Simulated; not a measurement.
# One crystal, many levels of theory: ZrSe2 (1T monolayer)

What gap does each level of theory give for ZrSe2 (1T monolayer), and in what time?

Calculated with an electronic-structure code; density functionals, hybrids and G0W0, plane waves, PAW.

## 1. The structure

The cell holds 3 atoms: 1 Zr and 2 Se. Its edges and angles: a = 3.764 Å, b = 3.764 Å, c = 29.600 Å, α = 90.0°, β = 90.0°, γ = 120.0°. Vacuum lies along c.

The structure was relaxed with PBE-D3(BJ). The runs that relaxed it are not among those shown. The Coulomb interaction is cut off across the vacuum.

The logs state that the PAW files were generated under PBE.

## 2. PBE on the 6×6×1 mesh

Levels along a band path and on the mesh show where this functional puts the band edges.

This step: DFT, PBE, plane waves, PAW; PAW set soft_1.

Contents of input.yaml:

```yaml
crystal:
  lattice:
    - [3.7636577086, 0.0, 0.0]
    - [-1.8818288543, 3.2594231868, 0.0]
    - [0.0, 0.0, 29.6]
  atoms:
    - { symbol: Zr, position: [0.0, 0.0, 0.5] }
    - { symbol: Se, position: [0.3333333333, 0.6666666667, 0.5536515702] }
    - { symbol: Se, position: [0.6666666667, 0.3333333333, 0.4463484298] }
  periodic: [true, true, false]
kpoints:
  mp_grid: { grid: [6, 6, 1] }
  band_path:
    path:
      - [0, 0, 0]
      - [0.5, 0, 0]
      - [0.3333333333333, 0.3333333333333, 0]
      - [0, 0, 0]
    npoints: 10
hamiltonian:
  xc: pbe
  pseudopotentials: { kind: paw, paw: { folder: soft_1 } }
scf:
  occupations: { method: fermi_dirac, width: 0.02 }
  n_extra_bands: 5
output:
  eigenvalues: true
  write_density: true
  write_potential: true
  elf: true
  volumetric_format: npy
```

The run is started by

```console
$ dft run input.yaml --threads 8 --pin off --max-ram 17510MiB --backend cpu --events-out ev --progress --plain --runs-dir out
```

Numbers of over 12 decimals in the logs are rounded to 6 here.

Log:

```text
scf.n_extra_bands = 5 over 22 filled bands (N_el = 44.0): the run solves 27 bands
Engine: dft, aarch64-unknown-linux-gnu
Pseudopotentials: kind: paw
Pseudopotential: Zr, paw, valence charge 12, recommended cutoff 420 eV (normal), soft_1/Zr.paw
Pseudopotential: Se, paw, valence charge 16, recommended cutoff 420 eV (normal), soft_1/Se.paw
Functional definition: PBE
  parameter kappa = 0.804
  parameter beta = 0.066725
  exchange = pbe_x(kappa = kappa, mu = beta*pi^2/3)
  correlation = pbe_c(beta = beta)
Crystal: 3 atoms, lattice volume = 363.114 Å³
Basis set: ecut = 420 eV, 7131 PW (Γ)
Bands: 27, of which v1, the nominal top of the filled ones, is band 22 counted from 1 (21 counted from 0)
Symmetry: 12 space group operations
Space group: P-3m1 (ITA 164), of the structure as read, at distance tolerance 7.1e-5 Å
k-points: 7 of 36
Non-local potential: Zr, projectors of the file, l = 0: 3, l = 1: 2, l = 2: 2, l = 3: 1
Non-local potential: Se, projectors of the file, l = 0: 2, l = 1: 2, l = 2: 3, l = 3: 1
PAW form: soft (Blöchl's): semilocal exchange-correlation on the pseudo side does not see the compensation charge
PAW one-centre angular grid: Zr, 590 points (default); XC on 64 Gauss nodes
PAW one-centre angular grid: Se, 590 points (default); XC on 64 Gauss nodes
Initial density: superposition of atomic densities (neutral atoms: chi_scale 0, normalization atom)
Initial wavefunctions: pseudopotential atomic-orbital guess
Functional: x = pbe(κ = 0.804, μ = 0.219515), c = pbe(β = 0.066725)
SCF iter   1: F=—  HF=-15126.574140 eV  |F-HF|=—  |Δ(HF+E_count)|=         —  Δρ=1.76e-2  dr2=1.74e0  ethr=3.10e-3  ⟨swp⟩=13.7  Hψ=1173  notcnv=0
preconditioner: auto → Resta (q_TF=auto, 1.919 Å⁻¹)  ε∞=1.9  [insulator: Δε(μ)=1.007 eV  Ē_g=8.370 eV  σ=0.020 eV  W_gap=1.00  n_scr=18 (ndim 8)  ℏωp=7.8 eV  f_vac=0.761  D(μ)=0.00/eV (n_scr^D=0)  ε∞_Penn≈1.9  vacuum switching on, ρ_ref=5.1e-3 e/Å³]
SCF iter   2: F=—  HF=-15126.124669 eV  |F-HF|=—  |Δ(HF+E_count)|=   4.49e-1  Δρ=7.49e-3  dr2=3.18e-1  ethr=3.10e-3  ⟨swp⟩=4.0  Hψ=434  notcnv=0  defer=6
SCF iter   3: F=—  HF=-15126.099529 eV  |F-HF|=—  |Δ(HF+E_count)|=   2.51e-2  Δρ=4.74e-3  dr2=1.54e-1  ethr=7.23e-4  ⟨swp⟩=3.6  Hψ=346  notcnv=0  defer=6
SCF iter   4: F=—  HF=-15126.078624 eV  |F-HF|=—  |Δ(HF+E_count)|=   2.09e-2  Δρ=1.82e-3  dr2=9.45e-3  ethr=3.50e-4  ⟨swp⟩=3.4  Hψ=346  notcnv=0  defer=6
SCF iter   5: F=—  HF=-15126.079278 eV  |F-HF|=—  |Δ(HF+E_count)|=   6.54e-4  Δρ=2.92e-4  dr2=4.63e-4  ethr=2.15e-5  ⟨swp⟩=3.6  Hψ=355  notcnv=0  defer=5
SCF iter   6: F=—  HF=-15126.079337 eV  |F-HF|=—  |Δ(HF+E_count)|=   5.83e-5  Δρ=1.21e-4  dr2=2.92e-5  ethr=1.05e-6  ⟨swp⟩=3.1  Hψ=389  notcnv=0  defer=5
SCF iter   7: F=—  HF=-15126.079336 eV  |F-HF|=—  |Δ(HF+E_count)|=   4.86e-7  Δρ=2.54e-5  dr2=1.66e-6  ethr=6.64e-8  ⟨swp⟩=3.1  Hψ=315  notcnv=0  defer=5
SCF iter   8: F=—  HF=-15126.079336 eV  |F-HF|=—  |Δ(HF+E_count)|=   1.56e-7  Δρ=7.09e-6  dr2=1.17e-7  ethr=3.78e-9  ⟨swp⟩=3.1  Hψ=321  notcnv=0  defer=5
SCF iter   9: F=-15126.079336 eV  HF=-15126.079336 eV  |F-HF|=6.21e-9  |Δ(HF+E_count)|=   9.43e-9  Δρ=8.31e-7  dr2=4.65e-9  ethr=2.27e-10  ⟨swp⟩=11.3  Hψ=715  notcnv=0
SCF 1 converged in 9 iterations: F = -15126.079336 eV  dr2 = 4.65e-9
[...]
NSCF: frozen V_eff on 31 k-points
WARN: The output density's exchange-correlation potential varies sharply where the density is thin. Do not read a vacuum level from v_tot or v_xc, or from such a field of the output density. On a cell that repeats whose density bears no net charge and no dipole along the vacuum's axis use v_es (v_loc + v_h of the components); under efield.dipole_correction with no amplitude use v_es + v_field, which holds any externa [...]
SCF converged after 9 iterations
Free energy (F): -15126.079336 eV
Harris-Foulkes:  -15126.079336 eV  (|F-HF|=6.21e-9)
Internal energy: -15126.079333 eV  (E = F + TS)
E sigma→0 (E₀):  -15126.079335 eV
Entropy (-TS):   -0.000003 eV (-0.001 meV/atom)
Fermi energy:    -5.342320 eV
--- Per-component energies (eV) ---
  E_band       = -1522.487326
  E_kinetic    = 537.204580
  E_local      = -88078.475421  (includes V_loc(G=0)·N_el)
  E_nonlocal   = -636.261801
  E_hartree    = 43744.622342
  E_xc         = -325.814853
  E_vxc        = -364.609964  (∫ρ·V_xc dr)
  E_paw        = -7223.280308  (= ΣΔE_a)
  E_vpaw       = -469.583091  (= ΣTr[D̂ρ^β])
  E_aug_tail   = -0.000783  (compensation charges beyond the density's cutoff)
  E_ewald      = 36855.926911
  E_smearing   = -0.000003  (= −TS)
  E_closure    = -0.000000  (closes the sum)
  Σ components = -15126.079336   (vs F -15126.079336, Δ=0.00e0)
--- Band table (eV; the first three rows and the last of 7) ---
  k-point 0: bands = [... 18 lower, -8.0573, -6.7532, -5.5383, -5.5383, -4.4470, -4.4470, -3.9018, -1.0521, ... 1 higher]
  k-point 1: bands = [... 18 lower, -7.9445, -7.1724, -6.3167, -6.2182, -4.5027, -3.6889, -3.4027, -1.9485, ... 1 higher]
  k-point 2: bands = [... 18 lower, -8.2987, -7.9174, -6.7568, -6.6176, -4.9536, -3.1006, -2.8459, -1.2781, ... 1 higher]
  k-point 6: bands = [... 18 lower, -9.0228, -7.7191, -7.7191, -7.5742, -3.6659, -3.1293, -3.1293, -1.1247, ... 1 higher]
```

The job ended after 1.8 s (8 threads of Arm Neoverse V1, shared host; peak memory 0.72 GiB).

This step gave:

| Quantity | Value |
| --- | --- |
| filled bands | 22 |
| gap | 0.4000 eV |
| valence top at | Γ |
| conduction bottom at | M |
| least direct gap | 1.091 eV |
| cell height | 29.60 Å |
| thickness between outer atoms | 3.176 Å |
| ionisation potential (top face) | 5.538 eV |
| electron affinity (top face) | 5.138 eV |

Over mesh and path the gap is 0.400 eV, from k = Γ to k = (0.500, 0.000, 0.000). The least direct gap found is 1.091 eV, at k = Γ. The program's warnings for this run: xc potential rough in thin density.

## 3. PBE+SOC on the 6×6×1 mesh

This run has two-component orbitals with spin-orbit coupling.

This step: DFT, PBE with spin-orbit coupling, plane waves, PAW; PAW set soft_1.

input.yaml, the sections that differ from step 2:

```yaml
kpoints:
  mp_grid: { grid: [6, 6, 1] }
  band_path:
    path: [[0.0, 0.0, 0.0], [0.5, 0.0, 0.0], [0.3333333333, 0.3333333333, 0.0]]
    npoints: 1
hamiltonian:
  xc: pbe
  pseudopotentials: { kind: paw_fr, paw: { folder: soft_1 } }
scf:
  occupations: { method: fermi_dirac, width: 0.02 }
  n_extra_bands: 10
magnetization:
  noncollinear: true
  spin_orbit: true
# crystal, output: as in step 2
```

Log:

```text
[...]
non-collinear run that drives no moment, with spin-orbit: no starting moment large enough to seed its density (crystal.atoms[].spin), no starting occupations that ask for one, no magnetisation constraint and no magnetic field, so the semilocal B_xc is pinned to zero
Crystal: 3 atoms, lattice volume = 363.114 Å³
Basis set: ecut = 420 eV, 7131 PW (Γ)
Bands: 54, of which v1, the nominal top of the filled ones, is band 44 counted from 1 (43 counted from 0)
Symmetry: 12 space group operations + 12 with time reversal
[...]
k-points: 7 of 36
Projection manifold: j_resolved (fully-relativistic pseudo-atomic orbitals)
[...]
SCF iter   1: F=—  HF=-15127.766475 eV  |F-HF|=—  |Δ(HF+E_count)|=         —  Δρ=1.76e-2  dr2=1.74e0  dr2_m=0.00e0 (ungated)  ethr=3.10e-3  |M|=0.00e0 ∫|m|=0.00e0 μB  |m|>n=0.0e0 m-floor=0.0e0 τ_xc=0.0e0  β_m=0.30  ⟨swp⟩=14.4  Hψ=1174  notcnv=0
[...]
SCF converged after 9 iterations
Magnetization: |M| = 0.0000 μB,  M = (+0.0000, +0.0000, +0.0000) μB
Absolute magnetization: 0.0000 μB (∫|m|)
  site 0: m = (+0.0000, +0.0000, +0.0000) μB, |m| = 0.0000 μB  (R = 1.11 Å)
  site 1: m = (+0.0000, +0.0000, +0.0000) μB, |m| = 0.0000 μB  (R = 1.11 Å)
  site 2: m = (+0.0000, +0.0000, +0.0000) μB, |m| = 0.0000 μB  (R = 1.11 Å)
Free energy (F): -15127.264614 eV
[...]
Internal energy: -15127.264554 eV  (E = F + TS)
E sigma→0 (E₀):  -15127.264584 eV
Entropy (-TS):   -0.000060 eV (-0.020 meV/atom)
Fermi energy:    -5.266886 eV
[...]
--- Band table (eV; the first three rows and the last of 7) ---
  k-point 0: bands = [... 40 lower, -5.6653, -5.6653, -5.3782, -5.3782, -4.4483, -4.4483, -4.4400, -4.4400, ... 6 higher]
  k-point 1: bands = [... 40 lower, -6.3714, -6.3714, -6.1402, -6.1402, -4.4986, -4.4986, -3.6879, -3.6879, ... 6 higher]
  k-point 2: bands = [... 40 lower, -6.8218, -6.8218, -6.5475, -6.5475, -4.9487, -4.9487, -3.1008, -3.1008, ... 6 higher]
  k-point 6: bands = [... 40 lower, -7.7123, -7.7123, -7.5426, -7.5426, -3.6629, -3.6629, -3.1710, -3.1710, ... 6 higher]
```

Elapsed: 7.9 s, on 8 threads; peak memory 1.8 GiB; 58 s of CPU time.

Numbers from this step:

```yaml
gap: 0.2447 eV
valence_top_at: Γ
conduction_bottom_at: M
least_direct_gap: 0.9299 eV
cell_height: 29.60 Å
thickness_between_outer_atoms: 3.176 Å
ionisation_potential_top_face: 5.378 eV
electron_affinity_top_face: 5.134 eV
```

Over mesh and listed points the gap is 0.245 eV, from k = Γ to k = (0.500, 0.000, 0.000). The least direct gap found is 0.930 eV, at k = Γ. PBE+SOC against PBE: 0.245 − 0.400 = −0.155 eV, with the same mesh, set of files (read in its fully relativistic form for the spin-orbit run) and cutoff, and both edges at the same k points. The spin-orbit run sees mesh and listed points alone, so its gap is an upper bound: the coupling can move an edge off these points, and the change over the zone, its sign included where it is small, is not known. The program's warnings for this run: xc potential rough in thin density.

## 4. HSE06 on the 6×6×1 mesh

HSE06 mixes in a quarter of exact exchange at short range.

This step: DFT, HSE06, plane waves, PAW; PAW set soft_1.

input.yaml, the sections that differ from step 3:

```yaml
hamiltonian:
  xc: hse06
  pseudopotentials: { kind: paw, paw: { folder: soft_1 } }
scf:
  occupations: { method: fixed }
  n_extra_bands: 5
output:
  eigenvalues: true
# crystal, kpoints: as in step 3
# magnetization: removed
```

Log:

```text
[...]
davidson cushion auto → on  (no smearing: the cushion is to keep the highest requested band from converging to the state above it; pin scf.eigensolver.cushion to override)
Crystal: 3 atoms, lattice volume = 363.114 Å³
Basis set: ecut = 420 eV, 7131 PW (Γ)
Bands: 27, of which v1, the nominal top of the filled ones, is band 22 counted from 1 (21 counted from 0)
Symmetry: 12 space group operations
[...]
k-points: 7 of 36
[...]
k-point 0: bands = [... 18 lower, -8.9050, -7.3972, -6.0881, -6.0881, -4.2327, -4.2327, -3.6000, -0.7970, ... 1 higher]
  k-point 1: bands = [... 18 lower, -8.7888, -7.8349, -6.9449, -6.7849, -4.3083, -3.4261, -3.0841, -1.7042, ... 1 higher]
  k-point 2: bands = [... 18 lower, -9.1367, -8.7583, -7.4417, -7.2890, -4.8122, -2.7206, -2.4429, -0.9725, ... 1 higher]
  k-point 6: bands = [... 18 lower, -9.9730, -8.5187, -8.5187, -8.4013, -3.3368, -2.7660, -2.7660, -0.8156, ... 1 higher]
  the weakly bound empty levels are not read free of the cell's end (exact_exchange)
[key lines of the parts left out:]
Free energy (F): -15131.694962 eV
Fermi energy:    -6.088108 eV
```

Elapsed: 40 s, on 8 threads; peak memory 5.2 GiB; 4.7 min of CPU time.

Numbers from this step:

| Quantity | Value |
| --- | --- |
| gap | 1.063 eV |
| valence top at | Γ |
| conduction bottom at | M |
| least direct gap | 1.855 eV |
| ionisation potential (top face) | 6.088 eV |
| electron affinity (top face) | 5.025 eV |
| exact-exchange fraction | 0.25 |

Over mesh and listed points the gap is 1.063 eV, from k = Γ to k = (0.500, 0.000, 0.000). The least direct gap found is 1.855 eV, at k = Γ. HSE06 against PBE: 1.063 − 0.400 = +0.663 eV, with the same mesh, files and cutoff, and both edges at the same k points.

## 5. G0W0@PBE, 6×6×1 mesh, 535 empty bands, screening to 75 eV, PAW set soft_1 files

G0W0 replaces the xc potential by a self-energy built once from the orbitals of the start. Levels are corrected in the window of bands that the input names, at points of the mesh.

This step: G0W0 on PBE, plane waves, PAW; PAW set soft_1.

Changes to input.yaml since step 4:

```diff
@@ -12,7 +12,4 @@
   mp_grid: { grid: [6, 6, 1] }
-  band_path:
-    path: [[0.0, 0.0, 0.0], [0.5, 0.0, 0.0], [0.3333333333, 0.3333333333, 0.0]]
-    npoints: 1
 hamiltonian:
-  xc: hse06
+  xc: pbe
   pseudopotentials: { kind: paw, paw: { folder: soft_1 } }
@@ -20,4 +17,8 @@
   occupations: { method: fixed }
-  n_extra_bands: 5
-output:
-  eigenvalues: true
+  convergence: { dr2_threshold: 1.0e-10 }
+gw:
+  n_empty_bands: 535
+  ecut_chi: 75.0
+  qp_bands: [v2, c2]
+  qp_kpoints: band_edges
+  screening: { model: contour_deformation }
```

Log:

```text
[...]
Crystal: 3 atoms, lattice volume = 363.114 Å³
Basis set: ecut = 420 eV, 7131 PW (Γ)
Bands: 27, of which v1, the nominal top of the filled ones, is band 22 counted from 1 (21 counted from 0)
Symmetry: 12 space group operations
[...]
k-points: 7 of 36
[...]
1    24     -3.6889   -11.1091    -4.8402   -16.4785  0.6600    -3.1346    -3.1596  root
[...]
5    21     -7.6340   -17.0164     2.1860   -14.4367  0.6520    -8.0396    -8.0277  root
     5    22     -7.0652   -17.1498     2.2218   -14.4921  0.6606    -7.5183    -7.5010  root
     5    23     -4.2848   -10.4125    -4.4357   -15.3226  0.6707    -3.7918    -3.8104  root
     5    24     -3.1895   -10.5236    -5.3752   -16.4600  0.6481    -2.6033    -2.6284  root
[key lines of the parts left out:]
SCF converged after 10 iterations
Free energy (F): -15126.079336 eV
Fermi energy:    -5.538258 eV
```

Elapsed: 2.3 min, on 8 threads; peak memory 5.5 GiB; 18 min of CPU time.

This step gave:

```
bands summed                                    : 557
plane waves in the screening matrix             : 551
G0W0 gap over the corrected points              : 1.203 eV
k of the valence top                            : 0, 0, 0
k of the conduction bottom                      : 0, -0.5, 0
starting gap on the mesh                        : 0.4000 eV
Z at the valence top                            : 0.6909
Z at the conduction bottom                      : 0.6844
least direct G0W0 gap over the corrected points : 2.008 eV
```

Over 6 of 7 irreducible mesh points the G0W0 gap is 1.203 eV, from k = Γ to k = (0.000, -0.500, 0.000). The PBE gap of this run on the mesh is 0.400 eV. The two states that bound the G0W0 gap lie that far apart at the start, so the correction of the gap is 1.203 − 0.400 = +0.803 eV.

(Part 1 of 2 ends here.)

[Paths, hosts, dates, memory and timing lines, banners, echoed tables and standing remarks are left out of the program output.]

[Logs are printed without paths, hosts, clocks, repeated set-up lines and the standing remarks that a program may print on its own settings, such as how far it seeks lower states.]

[Runs of the session that timed out or met a known fault of the program may be left out.]

[Cells called generated may have been cut or substituted from an entry of the Crystallography Open Database or the Materials Project.]

[Hosts, paths, dates, database ids (printed as entryN), source tags and the programs' standing remarks are cut or masked in the printed files.]
